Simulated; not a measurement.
**Band gap of GaS (GaSe type monolayer) from density functionals to GW**

Wanted: a ladder of band gaps for GaS (GaSe type monolayer), cheapest first.

Method: density functionals, hybrids and G0W0, plane waves, PAW.

This is a report of a sequence of runs, with most program output left out.

## Step 1: Starting point

The cell holds 4 atoms: 2 Ga and 2 S. Cell: a = 3.592 Å, b = 3.592 Å, c = 32.500 Å, α = 90.0°, β = 90.0°, γ = 120.0°. Vacuum lies along c.

The structure was relaxed with PBE-D3(BJ). The runs that relaxed it are not among those shown. The Coulomb interaction is cut off across the vacuum.

## Step 2: PBE on the 6×6×1 mesh

Levels along a band path, at the cheap level, show where the edges lie and whether the meshes to come will hold them.

This step: DFT, PBE, plane waves, PAW; PAW set soft_1.

input.yaml

```yaml
crystal:
  lattice:
    - [3.5920974982, 0.0, 0.0]
    - [-1.7960487491, 3.1108476863, 0.0]
    - [0.0, 0.0, 32.5]
  atoms:
    - { symbol: Ga, position: [0.3333333333, 0.6666666667, 0.5377027819] }
    - { symbol: Ga, position: [0.3333333333, 0.6666666667, 0.4622972181] }
    - { symbol: S, position: [0.6666666667, 0.3333333333, 0.571334779] }
    - { symbol: S, position: [0.6666666667, 0.3333333333, 0.428665221] }
  periodic: [true, true, false]
kpoints:
  mp_grid: { grid: [6, 6, 1] }
  band_path:
    path:
      - [0, 0, 0]
      - [0.5, 0, 0]
      - [0.3333333333333, 0.3333333333333, 0]
      - [0, 0, 0]
    npoints: 10
hamiltonian:
  xc: pbe
  pseudopotentials: { kind: paw, paw: { folder: soft_1 } }
scf:
  occupations: { method: fermi_dirac, width: 0.02 }
  n_extra_bands: 5
output:
  eigenvalues: true
  write_density: true
  write_potential: true
  elf: true
  volumetric_format: npy
```

The run is started by

```console
$ dft run input.yaml --threads 3 --pin off --max-ram 92160MiB --backend cuda --events-out ev --progress --plain --runs-dir out --devices 1 --max-vram 13GiB
```

Wall time 6.7 s (1 × NVIDIA H100 80GB HBM3 (shared by 6 runs) with 3 threads of AMD EPYC 7R13 (Zen 3), shared host); peak memory 1 GiB.

Numbers from this step:

| Quantity | Value |
| --- | --- |
| filled bands | 19 |
| gap | 2.538 eV |
| valence top at | k = (0.100, 0.100, 0.000) |
| conduction bottom at | M |
| least direct gap | 2.712 eV |
| cell height | 32.5 Å |
| thickness between outer atoms | 4.637 Å |
| ionisation potential (top face) | 6.264 eV |
| electron affinity (top face) | 3.726 eV |

The gap is indirect, with the least direct gap 0.17 eV higher.

## Step 3: PBE+SOC on the 6×6×1 mesh

The many-body steps leave out spin-orbit coupling, so its effect is taken from a two-component run, with twice the bands.

This step: DFT, PBE with spin-orbit coupling, plane waves, PAW; PAW set soft_1.

input.yaml, the sections that differ from step 2:

```yaml
kpoints:
  mp_grid: { grid: [6, 6, 1] }
  band_path:
    path:
      - [0.0, 0.0, 0.0]
      - [0.5, 0.0, 0.0]
      - [0.3333333333, 0.3333333333, 0.0]
      - [0.1, 0.1, 0.0]
    npoints: 1
hamiltonian:
  xc: pbe
  pseudopotentials: { kind: paw_fr, paw: { folder: soft_1 } }
scf:
  occupations: { method: fixed }
  n_extra_bands: 10
magnetization:
  noncollinear: true
  spin_orbit: true
# crystal, output: as in step 2
```

Elapsed: 9.5 s, on 1 × NVIDIA H100 80GB HBM3 (shared by 6 runs) with 3 threads; peak memory 1.1 GiB; 9.2 s of CPU time.

This step gave:

```
gap                             : 2.536 eV
valence top at                  : k = (0.100, 0.100, 0.000)
conduction bottom at            : M
least direct gap                : 2.709 eV
cell height                     : 32.5 Å
thickness between outer atoms   : 4.637 Å
ionisation potential (top face) : 6.261 eV
electron affinity (top face)    : 3.725 eV
```

The gap is that of PBE.

## Step 4: HSE06 on the 6×6×1 mesh

HSE06 mixes in a quarter of exact exchange at short range. Exchange couples all pairs of k points, which makes a full band path dear, so levels are read on the mesh and at chosen points.

This step: DFT, HSE06, plane waves, PAW; PAW set soft_1.

Changes to input.yaml since step 3:

```diff
@@ -21,10 +21,7 @@
 hamiltonian:
-  xc: pbe
-  pseudopotentials: { kind: paw_fr, paw: { folder: soft_1 } }
+  xc: hse06
+  pseudopotentials: { kind: paw, paw: { folder: soft_1 } }
 scf:
   occupations: { method: fixed }
-  n_extra_bands: 10
-magnetization:
-  noncollinear: true
-  spin_orbit: true
+  n_extra_bands: 5
 output:
```

Run time: 33 s. Hardware: 1 × NVIDIA H100 80GB HBM3 (shared by 6 runs) with 3 threads; peak memory 1.6 GiB.

Numbers from this step:

* gap: 3.299 eV
* valence top at: k = (0.100, 0.100, 0.000)
* conduction bottom at: M
* least direct gap: 3.735 eV
* ionisation potential (top face): 6.873 eV
* electron affinity (top face): 3.574 eV

The gap stands +0.76 eV against PBE.

## Step 5: G0W0@PBE, 6×6×1 mesh, 482 empty bands, screening to 70 eV, PAW set soft_1 files

Now the one-shot GW correction: screening in the RPA, then the self-energy of the levels asked for. This step takes PAW set soft_1 files.

This step: G0W0 on PBE, plane waves, PAW; PAW set soft_1.

input.yaml

```yaml
crystal:
  lattice:
    - [3.5920974982, 0.0, 0.0]
    - [-1.7960487491, 3.1108476863, 0.0]
    - [0.0, 0.0, 32.5]
  atoms:
    - { symbol: Ga, position: [0.3333333333, 0.6666666667, 0.5377027819] }
    - { symbol: Ga, position: [0.3333333333, 0.6666666667, 0.4622972181] }
    - { symbol: S, position: [0.6666666667, 0.3333333333, 0.571334779] }
    - { symbol: S, position: [0.6666666667, 0.3333333333, 0.428665221] }
  periodic: [true, true, false]
kpoints:
  mp_grid: { grid: [6, 6, 1] }
hamiltonian:
  xc: pbe
  pseudopotentials: { kind: paw, paw: { folder: soft_1 } }
scf:
  occupations: { method: fixed }
  convergence: { dr2_threshold: 1.0e-10 }
gw:
  n_empty_bands: 482
  ecut_chi: 70.0
  qp_bands: [v2, c2]
  qp_kpoints: band_edges
  screening: { model: contour_deformation }
```

Run time: 43 s. Hardware: 1 × NVIDIA H100 80GB HBM3 (shared by 6 runs) with 3 threads; peak memory 1.9 GiB; 58 s of CPU time.

Numbers from this step:

* bands summed: 501
* plane waves in the screening matrix: 519
* G0W0 gap on the mesh: 3.854 eV
* k of the valence top: 0, 0.1667, 0
* k of the conduction bottom: 0, -0.5, 0
* starting gap on the mesh: 2.544 eV
* least direct G0W0 gap on the computed points: 4.372 eV

The gap on the mesh goes from 2.54 eV to 3.85 eV, a correction of +1.31 eV. Between the two edge states, bare exchange in place of the xc potential would open the gap by 6.08 eV, and correlation takes back 4.77 eV.

## Step 6: The ladder

Times are wall times on 1 × NVIDIA H100 80GB HBM3 (shared by 6 runs) with 3 threads of AMD EPYC 7R13 (Zen 3), shared host, good to a factor of about two. G0W0 rows are gaps on the mesh, lowered by the amount that the mesh misses the start's edges, a rough step that assumes the same correction there, and left as they are where G0W0 moved an edge. Each GW time includes its own self-consistent start, and the row with a band path holds that path's cost.

```tsv
level	mesh	empty bands, cutoff	gap (eV)	least direct gap (eV)	time
PBE	6×6×1	-	2.54	2.71	6.7 s
PBE+SOC	6×6×1	-	2.54	2.71	9.5 s
HSE06	6×6×1	-	3.30	3.74	33 s
G0W0@PBE	6×6×1	482, 70 eV	3.85	-	43 s
```

## Step 7: Summary of results

| Item | Value |
| --- | --- |
| PBE | 2.54 eV |
| PBE+SOC | 2.54 eV |
| HSE06 | 3.30 eV |
| G0W0@PBE | 3.85 eV (501 bands) |
| how G0W0 is read | gap on the mesh, lowered by the amount that the mesh misses the start's edges, a rough step that assumes the same correction there |
| known limits | not at the basis limit; coarse mesh for a sheet; no spin-orbit coupling |

**Reading.** No functional comes within 0.25 eV of G0W0@PBE. Of the functionals, HSE06 lies nearest G0W0@PBE (−0.55 eV). Spin-orbit coupling changes the PBE gap by −0.002 eV; only rows marked SOC hold it. Bands and cutoff are finite, so the gap is not at the basis limit. The miss can reach some tenths of an eV and take either sign; the mesh is an error of its own. The mesh in the plane is coarse for a sheet; gap and any exciton binding can still move on denser ones.

[Paths, hosts, dates, memory and timing lines, banners, echoed tables and standing remarks are left out of the program output.]

[Logs are printed without paths, hosts, clocks, repeated set-up lines and the standing remarks that a program may print on its own settings, such as how far it seeks lower states.]

[Runs of the session that timed out or met a known fault of the program may be left out.]

[Cells called generated may have been cut or substituted from an entry of the Crystallography Open Database or the Materials Project.]

[Hosts, paths, dates, database ids (printed as entryN), source tags and the programs' standing remarks are cut or masked in the printed files.]
